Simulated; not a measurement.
**NbTe2 monolayer (2H): phonon inputs changed**

Wanted: the effect of changed and faulty phonon settings on NbTe2 monolayer (2H).

Main program and level: unnamed code; DFT PBEsol, scalar-relativistic, plane waves, PAW; PAW set soft_1.

## Step 1: Set-up

The cell holds 3 atoms: 1 Nb and 2 Te. Its edges and angles: a = 3.619 Å, b = 3.619 Å, c = 31.000 Å, α = 90.0°, β = 90.0°, γ = 120.0°. It derives from NbTe2. Vacuum lies along c.

Coordinates:

```cif
data_structure
_symmetry_space_group_name_H-M 'P 1'
_symmetry_Int_Tables_number 1
_cell_length_a 3.6190
_cell_length_b 3.6190
_cell_length_c 31.0000
_cell_angle_alpha 90.000
_cell_angle_beta 90.000
_cell_angle_gamma 120.000
_cell_volume 351.62
loop_
_atom_site_label
_atom_site_type_symbol
_atom_site_fract_x
_atom_site_fract_y
_atom_site_fract_z
_atom_site_occupancy
Nb1 Nb 0.33333 0.66667 0.32258 1
Te2 Te 0.66667 0.33333 0.38202 1
Te3 Te 0.66667 0.33333 0.26314 1
```

## Step 2: Modes at Γ

The cell comes from relaxations at this level that are not shown. The zone centre comes first: it holds the modes that light can see, as far as symmetry allows. No field response is asked, since the mesh shows no gap.

Input file input.yaml:

```yaml
crystal:
  lattice:
    - [3.61901281, 0.0, 0.0]
    - [-1.809506405, 3.1341570301, 0.0]
    - [0.0, 0.0, 31.0]
  atoms:
    - { symbol: Nb, position: [0.3333333333, 0.6666666667, 0.3225806452] }
    - { symbol: Te, position: [0.6666666667, 0.3333333333, 0.382017359] }
    - { symbol: Te, position: [0.6666666667, 0.3333333333, 0.2631439313] }
  periodic: [true, true, false]
kpoints:
  mp_grid: { grid: [18, 18, 1] }
hamiltonian:
  xc: pbesol
  pseudopotentials: { kind: paw, paw: { folder: soft_1 }, xc_functional: pbe }
scf:
  occupations: { method: methfessel_paxton, width: 0.2 }
output:
  eigenvalues: true
phonons:
  method: dfpt
```

Started as:

```bash
dft run input.yaml --threads 8 --pin off --max-ram 16384MiB --backend cpu --events-out ev --progress --plain --runs-dir out
```

Numbers of over 12 decimals in the logs are rounded to 6 here.

The log of the run:

```text
Warning: crystal.symmetry: narrowed to the stabiliser of the run's FFT grids — unitary ops 12 → 6. A phonons.method: dfpt run fills in the rows of the dynamical matrix that it does not solve by its symmetry operations, which is exact only for operations that map its FFT grids onto themselves: filled in by any other, the frequencies could depend on the order in which like atoms are typed, or, by more than the grids' own error, on where the crystal sits among the grids' points. Excluded: 6 operations. The run can therefore solve more perturbations, solve them on more k-points, or both, and cost more. [rest of the remark cut]
Engine: dft, aarch64-unknown-linux-gnu
Pseudopotentials: kind: paw
Pseudopotential: Nb, paw, valence charge 13, recommended cutoff 420 eV (normal), soft_1/Nb.paw
Pseudopotential: Te, paw, valence charge 16, recommended cutoff 420 eV (normal), soft_1/Te.paw
Functional definition: PBEsol
  exchange = pbesol_x
  correlation = pbesol_c
Crystal: 3 atoms, lattice volume = 351.619 Å³
Basis set: ecut = 420 eV, 6763 PW (Γ), exchange–correlation on 50×50×432 points (8 copies of the dense FFT grid, shifted against one another)
Bands: 27, of which v1, the nominal top of the filled ones, is band 23 counted from 1 (22 counted from 0)
Symmetry: 12 space group operations
k-points: 91 of 324 (irreducible under 2 space group operations, time reversal used)
Non-local potential: Nb, projectors of the file, l = 0: 3, l = 1: 2, l = 2: 2, l = 3: 1
Non-local potential: Te, projectors of the file, l = 0: 2, l = 1: 2, l = 2: 2, l = 3: 1
PAW form: soft (Blöchl's): semilocal exchange-correlation on the pseudo side does not see the compensation charge
PAW frozen core: Nb, regenerated for the run's functional, and the local potential with it (the file was generated under x = pbe(κ = 0.804, μ = 0.219515), c = pbe(β = 0.066725))
PAW frozen core: Te, regenerated for the run's functional, and the local potential with it (the file was generated under x = pbe(κ = 0.804, μ = 0.219515), c = pbe(β = 0.066725))
PAW one-centre angular grid: Nb, 590 points (default); XC on 64 Gauss nodes
PAW one-centre angular grid: Te, 590 points (default); XC on 64 Gauss nodes
Initial density: superposition of atomic densities (neutral atoms: chi_scale 0, normalization atom)
Initial wavefunctions: pseudopotential atomic-orbital guess
Functional: x = pbesol(κ = 0.804, μ = 0.123457), c = pbesol(β = 0.046)
SCF iter   1: F=—  HF=-18300.758256 eV  |F-HF|=—  |Δ(HF+E_count)|=         —  Δρ=2.36e-2  dr2=3.13e0  ethr=3.10e-3  ⟨swp⟩=15.5  Hψ=18632  notcnv=0
preconditioner: auto → LDOS  [metal: Δε(μ)=0.037 eV  Ē_g=7.372 eV  σ=0.200 eV  W_gap=0.16  n_scr=18 (ndim 8)  ℏωp=8.2 eV  f_vac=0.741  D(μ)=3.28/eV (n_scr^D=12)  β→1.0]
SCF iter   2: F=—  HF=-18300.030964 eV  |F-HF|=—  |Δ(HF+E_count)|=   7.27e-1  S|Δr|=    0.00e0  Δρ=1.23e-2  dr2=7.11e-1  ethr=3.10e-3  ⟨swp⟩=4.0  Hψ=6732  notcnv=0
SCF iter   3: F=—  HF=-18299.939164 eV  |F-HF|=—  |Δ(HF+E_count)|=   9.18e-2  S|Δr|=    0.00e0  Δρ=6.40e-3  dr2=1.88e-1  ethr=1.58e-3  ⟨swp⟩=3.1  Hψ=6077  notcnv=0
SCF iter   4: F=—  HF=-18299.899128 eV  |F-HF|=—  |Δ(HF+E_count)|=   4.00e-2  S|Δr|=    0.00e0  Δρ=2.30e-3  dr2=3.06e-2  ethr=4.17e-4  ⟨swp⟩=3.1  Hψ=5446  notcnv=0
SCF iter   5: F=—  HF=-18299.892470 eV  |F-HF|=—  |Δ(HF+E_count)|=   6.66e-3  S|Δr|=    0.00e0  Δρ=3.88e-4  dr2=7.09e-4  ethr=6.79e-5  ⟨swp⟩=3.7  Hψ=5538  notcnv=0
SCF iter   6: F=—  HF=-18299.892355 eV  |F-HF|=—  |Δ(HF+E_count)|=   1.16e-4  S|Δr|=    0.00e0  Δρ=8.37e-5  dr2=3.38e-5  ethr=1.57e-6  ⟨swp⟩=3.8  Hψ=5503  notcnv=0
SCF iter   7: F=—  HF=-18299.892357 eV  |F-HF|=—  |Δ(HF+E_count)|=   2.49e-6  S|Δr|=    0.00e0  Δρ=1.94e-5  dr2=3.56e-6  ethr=7.51e-8  ⟨swp⟩=3.6  Hψ=5451  notcnv=0
SCF iter   8: F=—  HF=-18299.892441 eV  |F-HF|=—  |Δ(HF+E_count)|=   8.35e-5  S|Δr|=    0.00e0  Δρ=5.05e-6  dr2=9.11e-8  ethr=7.90e-9  ⟨swp⟩=3.6  Hψ=5505  notcnv=0
SCF iter   9: F=—  HF=-18299.892441 eV  |F-HF|=—  |Δ(HF+E_count)|=   1.61e-7  S|Δr|=    0.00e0  Δρ=1.09e-6  dr2=3.51e-9  ethr=2.02e-10  ⟨swp⟩=4.0  Hψ=5858  notcnv=0
SCF iter  10: F=—  HF=-18299.892441 eV  |F-HF|=—  |Δ(HF+E_count)|=   1.06e-8  S|Δr|=    0.00e0  Δρ=2.71e-7  dr2=2.69e-10  ethr=7.79e-12  ⟨swp⟩=2.9  Hψ=4875  notcnv=0
SCF iter  11: F=—  HF=-18299.892441 eV  |F-HF|=—  |Δ(HF+E_count)|=   1.26e-9  S|Δr|=    0.00e0  Δρ=8.51e-8  dr2=2.95e-11  ethr=1.00e-12  ⟨swp⟩=3.8  Hψ=5521  notcnv=0
SCF iter  12: F=-18299.892441 eV  HF=-18299.892441 eV  |F-HF|=1.31e-10  |Δ(HF+E_count)|=  2.26e-10  S|Δr|=    0.00e0  Δρ=2.53e-8  dr2=3.99e-12  ethr=1.00e-12  ⟨swp⟩=15.8  Hψ=19784  notcnv=0
SCF 1 converged in 12 iterations: F = -18299.892441 eV  dr2 = 3.99e-12
  greatest PAW one-centre occupation: 0.998 electrons in one spin orbital (limit 2), on the Te atom at site 1 (counted from 0), in its partial waves of l = 2
DFPT response loops at Γ: preconditioner auto → none (partly filled bands, converged f_vac=0.747); β = 0.50; Broyden in place of MSR1
SCF converged after 12 iterations
Stability not checked: this state was not tested for a lower state beside it, because cold or Methfessel-Paxton smearing, or corrected tetrahedra, fill the levels in a way that the test cannot read (fill_not_monotonic; see scf.lower_state_search)
Free energy (F): -18299.892441 eV
Harris-Foulkes:  -18299.892441 eV  (|F-HF|=1.31e-10)
Internal energy: -18299.879899 eV  (E = F + TS)
E sigma→0 (E₀):  -18299.889305 eV
Entropy (-TS):   -0.012542 eV (-4.181 meV/atom)
Fermi energy:    -5.056712 eV
--- Per-component energies (eV) ---
  E_band       = -1316.679590
  E_kinetic    = 718.444115
  E_local      = -98575.147694  (includes V_loc(G=0)·N_el)
  E_nonlocal   = 234.704763
  E_hartree    = 48811.694106
  E_xc         = -407.448325
  E_vxc        = -403.624574  (∫ρ·V_xc dr)
  E_paw        = -12215.514538  (= ΣΔE_a)
  E_vpaw       = -914.444424  (= ΣTr[D̂ρ^β])
  E_aug_tail   = 0.000206  (compensation charges beyond the density's cutoff)
  E_ewald      = 43132.449137
  E_core_change = 0.938332  (= ΣΔE_core)
  E_smearing   = -0.012542  (= −TS)
  E_closure    = -0.000000  (closes the sum)
  Σ components = -18299.892441   (vs F -18299.892441, Δ=0.00e0)
--- Band table (eV; the first three rows and the last of 91) ---
  k-point 0: bands = [... 19 lower, -6.2971, -5.3967, -5.3967, -4.9085, -1.8931, -1.8931, -1.6295, -1.6295]
  k-point 1: bands = [... 19 lower, -6.2640, -5.4652, -5.4098, -4.9124, -2.0428, -1.8747, -1.8345, -1.7078]
  k-point 2: bands = [... 19 lower, -6.1681, -5.6482, -5.4893, -4.9386, -2.3486, -2.3220, -1.9127, -1.6833]
  k-point 90: bands = [... 19 lower, -7.5364, -7.3219, -6.2206, -4.9053, -2.9908, -2.5042, -2.3556, -0.8897]
--- Phonons (Γ-DFPT): 6 representative perturbations + reference, on 91 of 324 k-points (Σ response iterations 29) ---
  ASR residual: 9.696e-5 → 0.000e0 eV/Å²; symmetrization residual: 5.255e-5 eV/Å²
  The last average, over the group as it would stand without the narrowing to the FFT grids, took up to 6.205e-6 eV/Å² of the zone centre's force constants
  ASR residual per site (eV/Å²): 9.70e-5 3.63e-5 4.92e-5
  Γ frequencies (cm⁻¹): 0.00 0.00 0.00 92.67 92.67 155.32 204.12 204.12 254.57
  non-analytic LO–TO correction: not included (Born effective charges unavailable; polar crystals: no LO–TO splitting at Γ)
```

Wall time 90 s (8 threads of Arm Neoverse V2, shared host); peak memory 2.9 GiB; 11 min of CPU time.

In the SCF lines HF is the Harris–Foulkes energy and dr2 the Hartree energy of the density residual, in eV; the loop may stop once dr2 is under the threshold and the program's other checks hold. Hψ counts applications of the Hamiltonian.

Numbers from this step:

```yaml
gap_on_the_k_mesh: 0 eV
sum_rule_residual_before_enforcement: 9.70e-5 eV/Å²
point_group: -6m2
area_per_atom: 3.781 Å²
highest_optical_mode_at_the_zone_centre_no_lo_to_term: 254.6 cm⁻¹
lowest_optical_zone_centre_mode: 92.67 cm⁻¹
```

Patterns of degenerate modes are one choice out of their space. Modes at Γ, with each element's share of the kinetic energy:

| mode | frequency (cm⁻¹) | symmetry | Nb % | Te % |
| --- | --- | --- | --- | --- |
| 1 | 0.0 | acoustic | 27 | 73 |
| 2 | 0.0 | acoustic | 27 | 73 |
| 3 | 0.0 | acoustic | 27 | 73 |
| 4 | 92.7 | E'' | 0 | 100 |
| 5 | 92.7 | E'' | 0 | 100 |
| 6 | 155.3 | A1' | 0 | 100 |
| 7 | 204.1 | E' | 73 | 27 |
| 8 | 204.1 | E' | 73 | 27 |
| 9 | 254.6 | A2'' | 73 | 27 |

Displacements in mode 5 (92.7 cm⁻¹), the largest set to 1:
```
Nb1  0.00  0.00  0.00
Te2  0.00  1.00  0.00
Te3  0.00 -1.00  0.00
```

Displacements in mode 9 (254.6 cm⁻¹), the largest set to 1:
```
Nb1  0.00  0.00  1.00
Te2  0.00  0.00 -0.36
Te3  0.00  0.00 -0.36
```

Before it was imposed, the acoustic sum rule was missed by 9.7e-5 eV/Å². Small misses are needed for a sound result but don't prove that mesh and cutoff are converged. The lowest optical mode is real, 92.7 cm⁻¹.

## Step 3: The dispersion

Stability and thermal properties need the whole zone. Linear response on a 4×4×1 q mesh gives force constants as far as a supercell of that size would.

input.yaml: that of step 2 with these lines changed.

```diff
@@ -11,3 +11,3 @@
 kpoints:
-  mp_grid: { grid: [18, 18, 1] }
+  mp_grid: { grid: [20, 20, 1] }
 hamiltonian:
@@ -21 +21,10 @@
   method: dfpt
+  qmesh: [4, 4, 1]
+  temperatures: { t_max: 1000, t_step: 50 }
+  qpath:
+    path:
+      - [0.0, 0.0, 0.0]
+      - [0.5, 0.0, 0.0]
+      - [0.33333333, 0.33333333, 0.0]
+      - [0.0, 0.0, 0.0]
+    npoints: 10
```

The log of the run:

```text
[...]
Crystal: 3 atoms, lattice volume = 351.619 Å³
Basis set: ecut = 420 eV, 6763 PW (Γ), exchange–correlation on 50×50×432 points (8 copies of the dense FFT grid, shifted against one another)
Bands: 27, of which v1, the nominal top of the filled ones, is band 23 counted from 1 (22 counted from 0)
Symmetry: 12 space group operations
k-points: 44 of 400 (irreducible under 6 space group operations, time reversal used)
[...]
SCF iter   1: F=—  HF=-18300.758742 eV  |F-HF|=—  |Δ(HF+E_count)|=         —  Δρ=2.36e-2  dr2=3.13e0  ethr=3.10e-3  ⟨swp⟩=14.8  Hψ=8874  notcnv=0
[...]
SCF iter  12: F=-18299.892428 eV  HF=-18299.892428 eV  |F-HF|=1.46e-10  |Δ(HF+E_count)|=  3.78e-10  S|Δr|=    0.00e0  Δρ=2.24e-8  dr2=2.95e-12  ethr=1.00e-12  ⟨swp⟩=16.4  Hψ=9865  notcnv=0
SCF 1 converged in 12 iterations: F = -18299.892428 eV  dr2 = 2.95e-12
[...]
phonons: the bands overlap, so this run is a metal and interpolates without the dipole-dipole term. If the crystal is really an insulator or semiconductor, its LO-TO splitting is missing
NSCF: frozen V_eff on 44 k-points
[...]
DFPT response loops at q = (0, 0, 0) (fractional): preconditioner auto → none (partly filled bands, converged f_vac=0.747); β = 0.50; Broyden in place of MSR1
[...]
SCF converged after 12 iterations
[...]
Free energy (F): -18299.892428 eV
[...]
Internal energy: -18299.879922 eV  (E = F + TS)
E sigma→0 (E₀):  -18299.889301 eV
Entropy (-TS):   -0.012506 eV (-4.169 meV/atom)
Fermi energy:    -5.056781 eV
[...]
--- Band table (eV; the first three rows and the last of 44) ---
  k-point 0: bands = [... 19 lower, -6.2971, -5.3967, -5.3967, -4.9085, -1.8931, -1.8931, -1.6295, -1.6295]
  k-point 1: bands = [... 19 lower, -6.2702, -5.4525, -5.4066, -4.9115, -2.0171, -1.8453, -1.8336, -1.6934]
  k-point 2: bands = [... 19 lower, -6.1919, -5.6047, -5.4647, -4.9300, -2.2699, -2.2512, -1.8646, -1.7185]
  k-point 43: bands = [... 19 lower, -7.7339, -7.6590, -6.4770, -4.5694, -3.2321, -2.5269, -1.9160, -0.5329]
--- Phonons (Γ-DFPT): 6 representative perturbations + reference (Σ response iterations 29) ---
  ASR residual: 1.218e-4 → 0.000e0 eV/Å²; symmetrization residual: 9.839e-6 eV/Å²
[...]
ASR residual per site (eV/Å²): 1.22e-4 3.63e-5 3.93e-5
  Γ frequencies (cm⁻¹): 0.00 0.00 0.00 92.67 92.67 155.31 204.11 204.11 254.56
--- Phonons (arbitrary-q DFPT): 4 irreducible q on the 4×4×1 mesh ---
  q = [0.0000, 0.0000, 0.0000] (star 1, of the zone-centre solve; hermiticity 1.21e-6, symmetrization 7.34e-12, taken by the last average 8.00e-7): -0.00 -0.00 0.00 92.67 92.67 155.31 204.11 204.11 254.56
  q = [0.0000, 0.2500, 0.0000] (star 6, 9 solved perturbations on 210 of 400 k-point pairs; hermiticity 9.08e-6, symmetrization 1.77e-9, taken by the last average 1.40e-6): -83.65 31.20 39.66 106.77 121.96 129.80 149.72 178.86 231.92
[...]
q = [0.2500, 0.2500, 0.0000] (star 6, 6 solved perturbations in 1830 linear systems a pass and spin channel, the states on 400 of 400 k-point pairs; hermiticity 8.31e-6, symmetrization 1.92e-9, taken by the last average 1.40e-6): -40.05 67.86 72.43 127.08 127.49 135.93 141.39 194.23 211.45
  sum rule: each row above includes the acoustic sum rule's correction from the zone centre's row sums; it moved no ω² by more than (0.60 cm⁻¹)²
  mesh force constants: q→R imaginary residual 2.83e-18; ASR residual 1.218e-4 → 0.000e0 eV/Å²; symmetrization residual 7.994e-15 eV/Å²
  interpolated dispersion: 31 rows × 9 modes
  density of states and harmonic sums: on the 20×20×1 q-mesh, interpolated from the force constants of a 4×4×1 supercell (no non-analytic term)
  largest difference from the sums on the solved wave vectors: F 1.02e-1 eV, S 1.26e-4 and C_V 2.49e-5 eV/K
  zero-point energy: 0.064591 eV/cell   skipped modes (ω ≤ 0): 39, of them read as no rigid motion or as one in doubt: 36 (8.325e-1 modes/cell left out, lowest -86.94 cm⁻¹)   left out of the sums: 9.33e-2 of the cell's modes: C_V's classical limit lies that fraction below 3 k_B per atom; for a crystal, a wire or a layer, F and S can be off by more, and a phonons.interpolated_qmesh denser along its periods is the remedy for the sampling
```

It took 12 min on 8 threads; peak memory 7.3 GiB; 1.5 h of CPU time.

Numbers from this step:

* sum-rule residual before enforcement: 1.22e-4 eV/Å²
* lowest frequency on the path: -86.94 cm⁻¹
* highest frequency on the path or at a solved wavevector: 254.6 cm⁻¹
* lowest mode on the q mesh (acoustic modes at Γ apart): -83.65 cm⁻¹

Frequencies (cm⁻¹) solved at each irreducible wavevector; negative means imaginary. Frequencies by wavevector, by row:

| q in reciprocal lattice units | star | mode 1 | mode 2 | mode 3 | mode 4 | mode 5 | mode 6 | mode 7 | mode 8 | mode 9 |
| --- | --- | --- | --- | --- | --- | --- | --- | --- | --- | --- |
| 0 0 0 | 1 | 0 | 0 | 0 | 92.7 | 92.7 | 155.3 | 204.1 | 204.1 | 254.6 |
| 0 0.25 0 | 6 | -83.7 | 31.2 | 39.7 | 106.8 | 122 | 129.8 | 149.7 | 178.9 | 231.9 |
| 0 -0.5 0 | 3 | -18.8 | 69.6 | 78.7 | 112.5 | 132.5 | 137.6 | 147.9 | 188.4 | 208.1 |
| 0.25 0.25 0 | 6 | -40 | 67.9 | 72.4 | 127.1 | 127.5 | 135.9 | 141.4 | 194.2 | 211.4 |

Symmetry leaves 4 wavevectors to solve. The lowest mode among them, the acoustic zeros apart, lies at q = (0, 0.25, 0) and is imaginary, 83.7i cm⁻¹, so the energy falls along it. Between them the interpolated path dips to 87i cm⁻¹.

## Step 4: Test: the unrelaxed cell

The change under test: the unrelaxed cell. Away from rest the second derivatives are not those of a minimum. Against the base run the input also has a 2×2×1 q mesh, a 18×18×1 k mesh and a cap on SCF iterations.

The program solves this slab on a cell height of its own, 31.0 Å, in place of the one typed.

Input file input.yaml:

```yaml
crystal:
  lattice:
    - [3.67, 0.0, 0.0]
    - [-1.835, 3.17831, 0.0]
    - [0.0, 0.0, 20.0]
  atoms:
    - { symbol: Nb, position: [0.333333, 0.666667, 0.5] }
    - { symbol: Te, position: [0.666667, 0.333333, 0.59] }
    - { symbol: Te, position: [0.666667, 0.333333, 0.41] }
  periodic: [true, true, false]
kpoints:
  mp_grid: { grid: [18, 18, 1] }
hamiltonian:
  xc: pbesol
  pseudopotentials: { kind: paw, paw: { folder: soft_1 }, xc_functional: pbe }
scf:
  occupations: { method: methfessel_paxton, width: 0.2 }
  max_iter: 90
output:
  eigenvalues: true
phonons:
  method: dfpt
  qmesh: [2, 2, 1]
  temperatures: { t_max: 1000, t_step: 50 }
  qpath:
    path:
      - [0.0, 0.0, 0.0]
      - [0.5, 0.0, 0.0]
      - [0.33333333, 0.33333333, 0.0]
      - [0.0, 0.0, 0.0]
    npoints: 10
```

The log of the run:

```text
Warning: crystal.periodic: the lattice vector that does not repeat stood 0.000° off the slab's normal, 20.000 Å along it as the deck builds it. The run solves the slab on a vector along the normal, 31.000 Å long, with every atom where it was (on the deck's vector they left 16.40 Å outside them, and the widest stretch free of ions among them is 1.80 Å). A fractional position that the run reports is one of the run's ce [...]
Warning: the atoms were moved onto the symmetric positions of the space group found under crystal.symmetry.tolerance 1.0e-5 (fractional; no operation is sought that the atoms, as they stand in a round, miss by more than twice it, and no atom is moved by as much as it), and the run uses the moved positions. Before a round's move an operation carried an atom to 4.89e-6 Å from where it should land, the largest such dist [...]
[...]
crystal.periodic: the lattice vector that does not repeat stood 0.000° off the slab's normal, 20.000 Å along it as the deck builds it. The run solves the slab on a vector along the normal, 31.000 Å long, with every atom where it was (on the deck's vector they left 16.40 Å outside them, and the widest stretch free of ions among them is 1.80 Å). A fractional position that the run reports is one of the run's cell, which [...]
[...]
Crystal: 3 atoms, lattice volume = 361.596 Å³
Basis set: ecut = 420 eV, 7039 PW (Γ), exchange–correlation on 50×50×432 points (8 copies of the dense FFT grid, shifted against one another)
Bands: 27, of which v1, the nominal top of the filled ones, is band 23 counted from 1 (22 counted from 0)
Symmetry: 12 space group operations
k-points: 37 of 324 (irreducible under 6 space group operations, time reversal used)
[...]
SCF iter   1: F=—  HF=-18300.762202 eV  |F-HF|=—  |Δ(HF+E_count)|=         —  Δρ=2.38e-2  dr2=3.30e0  ethr=3.10e-3  ⟨swp⟩=14.4  Hψ=7312  notcnv=0
[...]
SCF iter  12: F=-18299.876808 eV  HF=-18299.876808 eV  |F-HF|=4.37e-11  |Δ(HF+E_count)|=  7.57e-10  S|Δr|=    0.00e0  Δρ=1.83e-8  dr2=1.59e-12  ethr=1.00e-12  ⟨swp⟩=15.4  Hψ=7808  notcnv=0
SCF 1 converged in 12 iterations: F = -18299.876808 eV  dr2 = 1.59e-12
[...]
SCF converged after 12 iterations
[...]
Free energy (F): -18299.876808 eV
[...]
Internal energy: -18299.868532 eV  (E = F + TS)
E sigma→0 (E₀):  -18299.874739 eV
Entropy (-TS):   -0.008275 eV (-2.758 meV/atom)
Fermi energy:    -5.130744 eV
[...]
--- Band table (eV; the first three rows and the last of 37) ---
  k-point 0: bands = [... 19 lower, -6.4046, -5.6245, -5.6245, -4.8134, -2.0576, -2.0576, -1.7417, -1.7417]
  k-point 1: bands = [... 19 lower, -6.4934, -5.6897, -5.5994, -4.8249, -2.1958, -1.9968, -1.9645, -1.8175]
  k-point 2: bands = [... 19 lower, -6.4077, -5.8642, -5.5965, -4.8731, -2.4531, -2.3932, -2.0170, -1.8381]
  k-point 36: bands = [... 19 lower, -7.8294, -7.6160, -6.4223, -4.6254, -3.5293, -2.4630, -1.9984, -0.6684]
[...]
ASR residual: 1.714e-4 → 0.000e0 eV/Å²; symmetrization residual: 4.569e-5 eV/Å²
[...]
ASR residual per site (eV/Å²): 1.71e-4 6.63e-5 9.25e-5
  Γ frequencies (cm⁻¹): 0.00 0.00 0.00 95.43 95.43 163.25 212.70 212.70 244.27
--- Phonons (arbitrary-q DFPT): 2 irreducible q on the 2×2×1 mesh ---
[...]
interpolated dispersion: 31 rows × 9 modes
[...]
```

Run time: 3 min. Hardware: 8 threads; peak memory 2.7 GiB; 23 min of CPU time.

The run finished. A setting was moved off its sound value on purpose, so it serves as a test and not as the result.

The fault put into the input: phonons at the unrelaxed input cell.

(Part 1 of 2 ends here.)

[Logs are printed without paths, hosts, clocks, repeated set-up lines and the standing remarks that a program may print on its own settings, such as how far it seeks lower states.]

[Hosts, paths, dates, database ids (printed as entryN), source tags and the programs' standing remarks are cut or masked in the printed files.]
